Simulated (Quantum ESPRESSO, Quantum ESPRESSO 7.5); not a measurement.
## Complex bands of Li2Se (antifluorite type) under compression and tension

Aim: the equilibrium lattice constant of Li2Se (antifluorite type), and how gap and tunnelling decay along [001] change around it.

Main program and level: Quantum ESPRESSO 7.5; plane-wave DFT, PBE, GBRV ultrasoft pseudopotentials.

The structure was built from a prototype and need not be the compound's stable phase.

### Step 1. The structure

Symmetry: Fm-3m, No. 225, cubic system. The conventional cell has a = 5.659 Å, b = 5.659 Å, c = 5.659 Å, α = 90.00°, β = 90.00°, γ = 90.00°. Nearest to Se lie 8 Li at 2.45 Å. Li has 4 Se at 2.45 Å nearest. Farther neighbours and most contacts between anions are not listed.

### Step 2. Self-consistent run, a = 5.659 Å

pwcond needs a cell whose third axis lies along the current and stands perpendicular to the other two.

File a0.scf.in:

```
&control
  prefix = 'a0.scf'
  outdir = './out'
  pseudo_dir = './pseudo'
  calculation = 'scf'
  tprnfor = .true.
/
&system
  ibrav = 0
  nat = 6
  ntyp = 2
  ecutwfc = 40
  ecutrho = 200
  occupations = 'fixed'
  nbnd = 16
/
&electrons
  conv_thr = 1e-09
  mixing_beta = 0.6
  electron_maxstep = 120
/
ATOMIC_SPECIES
  Se  78.9710  se_pbe_v1.uspp.F.UPF
  Li  6.9400  li_pbe_v1.4.uspp.F.UPF
CELL_PARAMETERS angstrom
  4.00151727473467 0.00000000000000 0.00000000000000
  0.00000000000000 4.00151727473467 0.00000000000000
  0.00000000000000 0.00000000000000 5.65900000000000
ATOMIC_POSITIONS crystal
  Se  0.000000000000 0.000000000000 0.000000000000
  Li  0.500000000000 0.000000000000 0.250000000000
  Li  0.000000000000 0.500000000000 0.250000000000
  Se  0.500000000000 0.500000000000 0.500000000000
  Li  0.500000000000 0.000000000000 0.750000000000
  Li  0.000000000000 0.500000000000 0.750000000000
K_POINTS automatic
  6 6 4 0 0 0
```

Run with:

```bash
$ OMP_NUM_THREADS=1 mpirun -n 4 pw.x -nk 4 -in a0.scf.in > a0.scf.out
```

Log:

```text
Program PWSCF v.7.5 starts
[citation notice left out]

     Parallel version (MPI & OpenMP), running on       4 processor cores
     Number of MPI processes:                 4
     Threads/MPI process:                     1

     MPI processes distributed on     1 nodes
[...]
Current dimensions of program PWSCF are:
     Max number of different atomic species (ntypx) = 10
     Max number of k-points (npk) =  40000
     Max angular momentum in pseudopotentials (lmaxx) =  4
     Found identity + ( -0.5000 -0.5000 -0.5000) symmetry
     This is a supercell, fractional translations are disabled
     Message from routine setup:
     using ibrav=0 with symmetry is DISCOURAGED, use correct ibrav instead

     K-points division:     npool     =       4
     Subspace diagonalization in iterative solution of the eigenvalue problem:
     a serial algorithm will be used

     G-vector sticks info
     --------------------
     sticks:   dense  smooth     PW     G-vecs:    dense   smooth      PW
     Sum         901     725    221                29125    20895    3563

     Using Slab Decomposition

     bravais-lattice index     =            0
     lattice parameter (alat)  =       7.5618  a.u.
     unit-cell volume          =     611.4848 (a.u.)^3
     number of atoms/cell      =            6
     number of atomic types    =            2
     number of electrons       =        24.00
     number of Kohn-Sham states=           16
     kinetic-energy cutoff     =      40.0000  Ry
     charge density cutoff     =     200.0000  Ry
     scf convergence threshold =      1.0E-09
     mixing beta               =       0.6000
     number of iterations used =            8  plain     mixing
     Exchange-correlation=  SLA  PW   PBX  PBC
                           (   1   4   3   4   0   0   0)

     celldm(1)=   7.561772  celldm(2)=   0.000000  celldm(3)=   0.000000
     celldm(4)=   0.000000  celldm(5)=   0.000000  celldm(6)=   0.000000

     crystal axes: (cart. coord. in units of alat)
               a(1) = (   1.000000   0.000000   0.000000 )
               a(2) = (   0.000000   1.000000   0.000000 )
               a(3) = (   0.000000   0.000000   1.414214 )

     reciprocal axes: (cart. coord. in units 2 pi/alat)
               b(1) = (  1.000000  0.000000  0.000000 )
               b(2) = (  0.000000  1.000000  0.000000 )
               b(3) = (  0.000000  0.000000  0.707107 )

     PseudoPot. # 1 for Se read from file:
     ./pseudo/se_pbe_v1.uspp.F.UPF
     Pseudo is Ultrasoft + core correction, Zval =  6.0
     Generated by new atomic code, or converted to UPF format
     Using radial grid of  877 points,  6 beta functions with:
                l(1) =   0
                l(2) =   0
                l(3) =   1
                l(4) =   1
                l(5) =   2
                l(6) =   2
     Q(r) pseudized with  8 coefficients,  rinner =    1.300   1.300   1.300
                                                       1.300   1.300

     PseudoPot. # 2 for Li read from file:
     ./pseudo/li_pbe_v1.4.uspp.F.UPF
     Pseudo is Ultrasoft, Zval =  3.0
     Generated by new atomic code, or converted to UPF format
     Using radial grid of  751 points,  5 beta functions with:
                l(1) =   0
                l(2) =   0
                l(3) =   0
                l(4) =   1
                l(5) =   1
     Q(r) pseudized with 10 coefficients,  rinner =    1.150   1.150   1.150

     atomic species   valence    mass     pseudopotential
     Se                6.00    78.97100     Se( 1.00)
     Li                3.00     6.94000     Li( 1.00)

     16 Sym. Ops., with inversion, found

   Cartesian axes

     site n.     atom                  positions (alat units)
         1        Se     tau(   1) = (   0.0000000   0.0000000   0.0000000  )
         2        Li     tau(   2) = (   0.5000000   0.0000000   0.3535534  )
         3        Li     tau(   3) = (   0.0000000   0.5000000   0.3535534  )
         4        Se     tau(   4) = (   0.5000000   0.5000000   0.7071068  )
         5        Li     tau(   5) = (   0.5000000   0.0000000   1.0606602  )
         6        Li     tau(   6) = (   0.0000000   0.5000000   1.0606602  )

     number of k points=    30
                       cart. coord. in units 2pi/alat
        k(    1) = (   0.0000000   0.0000000   0.0000000), wk =   0.0138889
        k(    2) = (   0.0000000   0.0000000   0.1767767), wk =   0.0277778
        k(    3) = (   0.0000000   0.0000000  -0.3535534), wk =   0.0138889
        k(    4) = (   0.0000000   0.1666667   0.0000000), wk =   0.0555556
        k(    5) = (   0.0000000   0.1666667   0.1767767), wk =   0.1111111
        k(    6) = (   0.0000000   0.1666667  -0.3535534), wk =   0.0555556
        k(    7) = (   0.0000000   0.3333333   0.0000000), wk =   0.0555556
        k(    8) = (   0.0000000   0.3333333   0.1767767), wk =   0.1111111
        k(    9) = (   0.0000000   0.3333333  -0.3535534), wk =   0.0555556
        k(   10) = (   0.0000000  -0.5000000   0.0000000), wk =   0.0277778
[...]
k(   30) = (  -0.5000000  -0.5000000  -0.3535534), wk =   0.0138889

     Dense  grid:    29125 G-vectors     FFT dimensions: (  36,  36,  50)

     Smooth grid:    20895 G-vectors     FFT dimensions: (  32,  32,  45)

     Estimated max dynamical RAM per process >      50.28 MB

     Estimated total dynamical RAM >     179.79 MB

     Initial potential from superposition of free atoms

     starting charge      22.1969, renormalised to      24.0000
     Starting wfcs are   28 randomized atomic wfcs

     total cpu time spent up to now is        1.3 secs

     per-process dynamical memory:    31.0 Mb

     Self-consistent Calculation

     iteration #  1     ecut=    40.00 Ry     beta= 0.60
     Davidson diagonalization with overlap
     ethr =  1.00E-02,  avg # of iterations =  2.5

     Threshold (ethr) on eigenvalues was too large:
     Diagonalizing with lowered threshold

     Davidson diagonalization with overlap
     ethr =  6.78E-04,  avg # of iterations =  2.0

     total cpu time spent up to now is        2.0 secs

     total energy              =    -145.61799193 Ry
     estimated scf accuracy    <       0.15744254 Ry

     iteration #  2     ecut=    40.00 Ry     beta= 0.60
[...]
total energy              =    -145.61648746 Ry
     estimated scf accuracy    <       0.01764700 Ry

     iteration #  3     ecut=    40.00 Ry     beta= 0.60
[...]
total energy              =    -145.62191263 Ry
     estimated scf accuracy    <       0.00064975 Ry

     iteration #  4     ecut=    40.00 Ry     beta= 0.60
[...]
total energy              =    -145.62234696 Ry
     estimated scf accuracy    <       0.00007275 Ry

     iteration #  5     ecut=    40.00 Ry     beta= 0.60
[...]
total energy              =    -145.62238764 Ry
     estimated scf accuracy    <       0.00008542 Ry

     iteration #  6     ecut=    40.00 Ry     beta= 0.60
[...]
total energy              =    -145.62240923 Ry
     estimated scf accuracy    <       0.00000088 Ry

     iteration #  7     ecut=    40.00 Ry     beta= 0.60
[...]
total energy              =    -145.62241333 Ry
     estimated scf accuracy    <       0.00000008 Ry

     iteration #  8     ecut=    40.00 Ry     beta= 0.60
[...]
total energy              =    -145.62241337 Ry
     estimated scf accuracy    <          9.7E-09 Ry

     iteration #  9     ecut=    40.00 Ry     beta= 0.60
[...]
End of self-consistent calculation

          k = 0.0000 0.0000 0.0000 (  2589 PWs)   bands (ev):

   -40.7967 -40.7789 -40.7626 -40.7478  -8.2590  -7.5957   0.9453   1.8191
     1.8191   3.6664   3.6664   3.6664   6.4478   7.8598   9.3386   9.3387

          k = 0.0000 0.0000 0.1768 (  2606 PWs)   bands (ev):

   -40.7941 -40.7815 -40.7604 -40.7500  -8.1714  -7.7037   1.2204   2.0194
     2.0194   3.0276   3.2869   3.2869   6.9323   8.5036   9.4706   9.9962

          k = 0.0000 0.0000-0.3536 (  2598 PWs)   bands (ev):

   -40.7878 -40.7878 -40.7552 -40.7552  -7.9477  -7.9476   1.9838   1.9838
     2.5737   2.5737   2.5737   2.5737   8.1419   8.1420   9.7994   9.7994

          k = 0.0000 0.1667 0.0000 (  2621 PWs)   bands (ev):

   -40.7943 -40.7767 -40.7648 -40.7498  -8.1811  -7.5921   1.0456   1.3629
     1.9720   2.8490   3.3174   3.6120   7.1879   8.4265   9.5846   9.8162

          k = 0.0000 0.1667 0.1768 (  2629 PWs)   bands (ev):

   -40.7917 -40.7793 -40.7626 -40.7520  -8.1012  -7.6852   0.9573   1.9235
     2.1083   2.1589   3.2954   3.4340   7.6140   8.7056   9.8062   9.9947

          k = 0.0000 0.1667-0.3536 (  2630 PWs)   bands (ev):

   -40.7855 -40.7855 -40.7573 -40.7573  -7.8998  -7.8997   1.3081   1.3081
     2.6672   2.6672   2.8118   2.8118   8.6651   8.6651  10.2883  10.2884

[...]
highest occupied, lowest unoccupied level (ev):     3.6664    6.4478

!    total energy              =    -145.62241338 Ry
     estimated scf accuracy    <          8.5E-10 Ry

     The total energy is the sum of the following terms:
     one-electron contribution =     -28.71680807 Ry
     hartree contribution      =      17.46243382 Ry
     xc contribution           =     -73.59782312 Ry
     ewald contribution        =     -60.77021601 Ry

     convergence has been achieved in   9 iterations

     Forces acting on atoms (cartesian axes, Ry/au):

     atom    1 type  1   force =     0.00000000    0.00000000    0.00000000
     atom    2 type  2   force =     0.00000000    0.00000000   -0.00000028
     atom    3 type  2   force =     0.00000000    0.00000000   -0.00000028
     atom    4 type  1   force =     0.00000000    0.00000000    0.00000000
     atom    5 type  2   force =     0.00000000    0.00000000    0.00000028
     atom    6 type  2   force =     0.00000000    0.00000000    0.00000028

     Total force =     0.000001     Total SCF correction =     0.000002
     SCF correction compared to forces is large: reduce conv_thr to get better values

[...]
=------------------------------------------------------------------------------=
   JOB DONE.
=------------------------------------------------------------------------------=
```

Wall time 7.5 s (4 MPI ranks of Intel Xeon Platinum 8559C (Emerald Rapids), shared host); peak memory 0.36 GiB; 29 s of CPU time.

Read from the output:

* free energy: -1981.2939 eV
* valence top, on the run's zero: 3.666 eV
* conduction bottom, on the run's zero: 6.448 eV
* gap by band count: 2.781 eV

(Part 1 of 4 ends here.)

[Logs are printed without paths, hosts, clocks, repeated set-up lines and the standing remarks that a program may print on its own settings, such as how far it seeks lower states.]

[Hosts, paths, dates, database ids (printed as entryN), source tags and the programs' standing remarks are cut or masked in the printed files.]

[Maps of the electrostatic potential energy from the unnamed code leave out the sawtooth potential of an applied field or a dipole correction, so their vacuum need not be flat; planar profiles and work functions include it.]
